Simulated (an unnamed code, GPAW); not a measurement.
# Thermopower, electronic thermal conductance and figure of merit of stilbenedithiol between platinum chains at 300 K

A molecule held between a hot and a cold lead produces a voltage, and the voltage's sign and size tell which electronic levels carry the current. For stilbenedithiol between two Pt chains, can the thermopower, the electronic heat conductance and the electronic figure of merit at 300 K be read from the transmission close to the Fermi level? The first attempt below contains an error in the thermopower, which a later check exposes and which is then corrected.

## From the current to Mott's formula

For coherent, elastic transport, Landauer's formula with a transmission $T(E)$ per spin is

$$I=\frac{2e}{h}\int T(E)\,[f_L-f_R]\,dE .$$

The Fermi function depends on energy only through $(E-\mu)/k_B\Theta$, where $\Theta$ is the temperature. Hence $\partial f/\partial\mu=-\partial f/\partial E$ and $\partial f/\partial\Theta=(-\partial f/\partial E)(E-\mu)/\Theta$. To first order in the differences between the leads,

$$f_L-f_R=\left(-\frac{\partial f}{\partial E}\right)\left[\Delta\mu+(E-\mu)\frac{\Delta\Theta}{\Theta}\right].$$

With

$$L_n=\int T(E)(E-\mu)^n\left(-\frac{\partial f}{\partial E}\right)dE,$$

the charge current and the heat current, in which each electron carries $E-\mu$, become

$$I=\frac{2e}{h}\left[L_0\Delta\mu+L_1\frac{\Delta\Theta}{\Theta}\right],\qquad J=\frac{2}{h}\left[L_1\Delta\mu+L_2\frac{\Delta\Theta}{\Theta}\right].$$

At equal temperatures $\Delta\mu/e$ is the driving voltage, so $G=(2e^2/h)L_0$. At zero current $\Delta\mu=-L_1\Delta\Theta/(\Theta L_0)$. Since $\Delta\mu=-e\Delta V$ and $S=-\Delta V/\Delta\Theta$,

$$S=-\frac{L_1}{e\Theta L_0},\qquad \kappa=\frac{2}{h\Theta}\left(L_2-\frac{L_1^2}{L_0}\right).$$

The next approximation is that $T(E)$ is smooth over the thermal window, so that it can be expanded about $\mu$. With $x=(E-\mu)/k_B\Theta$, the weight is $e^x/(e^x+1)^2$, an even function whose integral is one. For $x>0$ it equals $\sum_{n\ge1}(-1)^{n+1}n\,e^{-nx}$, and integration term by term gives

$$\int_{-\infty}^{\infty}\frac{x^{2k}e^x}{(e^x+1)^2}\,dx=2(2k)!\sum_{n\ge1}\frac{(-1)^{n+1}}{n^{2k}}.$$

The sums are $\pi^2/12$ for $k=1$ and $7\pi^4/720$ for $k=2$, so the integrals are $\pi^2/3$ and $7\pi^4/15$. Odd powers vanish. Therefore

$$L_0\approx T_0+\frac{\pi^2}{6}(k_B\Theta)^2T'',$$

$$L_1\approx\frac{\pi^2}{3}(k_B\Theta)^2T'+\frac{7\pi^4}{90}(k_B\Theta)^4T''',$$

$$L_2\approx\frac{\pi^2}{3}(k_B\Theta)^2T_0+\frac{7\pi^4}{30}(k_B\Theta)^4T''.$$

Keeping the first term of each, and dropping $L_1^2/L_0$, which is of fourth order in $k_B\Theta$, gives Mott's formula and the Wiedemann-Franz law:

$$S=-\frac{\pi^2k_B^2\Theta}{3e}\frac{d\ln T}{dE},\qquad \kappa=L_{WF}\Theta G,\qquad L_{WF}=\frac{\pi^2k_B^2}{3e^2}.$$

The electronic figure of merit is then $Z_{el}\Theta=S^2G\Theta/\kappa=S^2/L_{WF}$.

## First attempt at the thermopower

| quantity | symbol | value | unit | origin |
| --- | --- | --- | --- | --- |
| transmission one grid step below the Fermi level | $T_-$ | 0.9812 | – | computed [1] |
| transmission at the Fermi level | $T_0$ | 0.8611 | – | computed [1] |
| transmission one grid step above | $T_+$ | 0.7124 | – | computed [1] |
| grid step | $\delta$ | 0.02500 | eV | computed [1] |
| temperature | $\Theta$ | 300 | K | chosen condition |
| level of the transmission function | $\text{level}$ | PBE, dzp atomic-orbital basis | – | computed [1] |
| transmission two steps below | $T_{--}$ | 0.9653 | – | computed [1] |
| transmission two steps above | $T_{++}$ | 0.5999 | – | computed [1] |

[1] Computed: GPAW 26.7.0, PAW setups; Landauer transmission from Green's functions with principal layers (ASE), zero bias.

Constants: $k_B$ = 8.6173×10⁻⁵ eV/K; $G_0$ = 7.7481×10⁻⁵ S.

The prefactor of Mott's formula is

$$\frac{\pi^2k_B^2\Theta}{3e}=\frac{\pi^2}{3}(8.6173\times10^{-5})^2\times300\times10^6=7.329\ \mu\text{V eV/K}.$$

The slope at the Fermi level follows from the two neighbouring grid points:

$$\frac{0.7124-0.9812}{2\times0.02500}=-5.376\ \text{eV}^{-1}.$$

The thermopower is then

$$S=-7.329\times(-5.376)=39.4\ \mu\text{V/K}.$$

## A check by scaling

Suppose the whole transmission were multiplied by a constant, as for several identical junctions in parallel. $L_0$ and $L_1$ would grow by the same factor, and their ratio $S$ would stay as it was. The value just found would grow with the transmission, so it cannot be right.

The fault lies in the slope: $T'$ was used where the formula has $d\ln T/dE=T'/T$. The units gave no warning, because $T$ has none, and a transmission near one kept the error modest. The logarithmic slope is

$$\frac{d\ln T}{dE}=\frac{\ln(0.7124/0.9812)}{2\times0.02500}=-6.403\ \text{eV}^{-1},$$

and the corrected thermopower is

$$S=-7.329\times(-6.403)=46.9\ \mu\text{V/K}.$$

## Conductances and figure of merit

$$G=G_0T_0=7.7481\times10^{-5}\times0.8611\times10^6=66.72\ \mu\text{S}$$

$$L_{WF}=\frac{\pi^2}{3}(8.6173\times10^{-5})^2=2.443\times10^{-8}\ \text{V}^2/\text{K}^2$$

$$\kappa=2.443\times10^{-8}\times300\times66.72\times10^{-6}\times10^{12}=489\ \text{pW/K}$$

$$Z_{el}\Theta=\frac{(46.9\times10^{-6})^2}{2.443\times10^{-8}}=0.0900$$

## Is the transmission smooth enough?

The thermal energy is $k_B\Theta=8.6173\times10^{-5}\times300=0.02585$ eV, about one grid step. For a constant slope, the contributions to $L_1$ are largest near $\pm2.4\,k_B\Theta$, or about 0.06 eV from the Fermi level.

transmission per spin near the Fermi level (computed: GPAW 26.7.0, PAW setups; Landauer transmission from Green's functions with principal layers (ASE), zero bias):

| E − E_F (eV) | T(E) |
| --- | --- |
| −0.07500 | 0.8140 |
| −0.05000 | 0.9653 |
| −0.02500 | 0.9812 |
| 0 | 0.8611 |
| 0.02500 | 0.7124 |
| 0.05000 | 0.5999 |
| 0.07500 | 0.5348 |

The curve has a maximum within this range, just below the Fermi level. The next order of the expansion shows what that does. Taylor expansion of the differences across one and two steps gives the odd derivatives, and the usual second difference gives $T''$:

$$T'=\frac{8(0.7124-0.9812)-(0.5999-0.9653)}{12\times0.02500}=-5.95\ \text{eV}^{-1}$$

$$T''=\frac{0.7124+0.9812-2\times0.8611}{0.02500^2}=-45.8\ \text{eV}^{-2}$$

$$T'''=\frac{0.5999-0.9653-2(0.7124-0.9812)}{2\times0.02500^3}=5510\ \text{eV}^{-3}$$

The corrected $L_0$ is $0.8611-0.05034=0.8108$. With energies in eV,

$$S_2=-\frac{\frac{\pi^2}{3}\,0.02585^2\,(-5.95)+\frac{7\pi^4}{90}\,0.02585^4\times5510}{300\times0.8108}\times10^6=-22.9\ \mu\text{V/K}.$$

The correction to $L_1$ is larger than the leading term and reverses the sign. The series is therefore unusable for the thermopower here.

## Against the full integrals

The reference evaluates $L_n$ over the whole computed $T(E)$, with $\ln T$ interpolated on a fine grid. It uses the same PBE transmission, so it tests the expansion and not the electronic structure.

| quantity | by hand | reference | unit | hand value less reference |
| --- | --- | --- | --- | --- |
| thermopower, Mott's formula | 46.9 | 17.2 (a) | µV/K | +29.7 (+173 %) |
| thermopower, next order | −22.9 | 17.2 (a) | µV/K | −40.1 |
| conductance | 66.72 | 61.84 (a) | µS | +4.9 (+7.9 %) |
| electronic thermal conductance | 489 | 377 (a) | pW/K | +112 (+30 %) |

(a) Full calculation, as in [1].

Mott's formula gets the sign right but the size nearly three times too large. The table of $T(E)$ shows why. Only the difference between $T$ at equal distances above and below the Fermi level enters $L_1$. That difference is $-0.2688$ at one step, $-0.3654$ at two and about $-0.28$ at three, where a straight line through the first would have reached about $-0.8$. The far side of the maximum cancels much of the expected thermopower. A more accurate slope is no cure: the five-point $T'$ is steeper and would enlarge the miss.

The next order fails in the opposite direction. Its cubic makes the same difference change sign near 0.08 eV and then grow without limit, where the thermal weight is still considerable.

For the conductance, the negative curvature lowers $L_0$ by about 6 %, which accounts for most of the miss. In $L_2$ the curvature term is about a quarter of the leading one, also negative, and this argues for the same cause behind the larger miss in $\kappa$. The neglected $L_1^2/L_0$ matters only at the level of one or two per cent when the reference thermopower is used.

Because $Z_{el}\Theta$ varies as $S^2G/\kappa$, the simple estimate is about six times too high; the full integrals put it near 0.015. The value and slope of the transmission at the Fermi level thus give the electronic heat conductance to within about a third, but only the sign of the thermopower, and no useful figure of merit. Heat carried by phonons lowers the true figure of merit further.

The position of the Fermi level on this curve is a larger doubt than the integration. Moving it down by only 0.05 eV would place it where $T$ rises with energy, and Mott's formula would change sign. Errors of a semilocal functional in level alignment are commonly several tenths of an eV. The narrow bands of the monatomic chains, and magnetic moments that the spin-degenerate calculation excludes, could also reshape the maximum.

## Use in a thermovoltage experiment

With the leads 10 K apart, Mott's formula predicts a voltage of about 0.5 mV and the full integrals about 0.2 mV. For choosing an amplifier range, an error of a factor of three is tolerable. Identifying the conducting level needs a secure sign, which this calculation cannot promise for a real junction. In a thermoelectric design, a 10 % error in $S$ already becomes about 20 % in the figure of merit, so there the full integrals are necessary, together with a tested level alignment and the phonon heat conductance.

Wall times in the study that this comes from, which may hold more runs than are used here (H5Pt8C7S, 42 atoms, k-mesh 1×1×2), on shared hosts:

| program | run | level | cutoff | basis | transverse mesh | hardware | wall time |
| --- | --- | --- | --- | --- | --- | --- | --- |
| unnamed code | relaxation of atoms | PBE | 420 eV | – | – | 4 threads of Arm Neoverse N1 | 2.3 h |
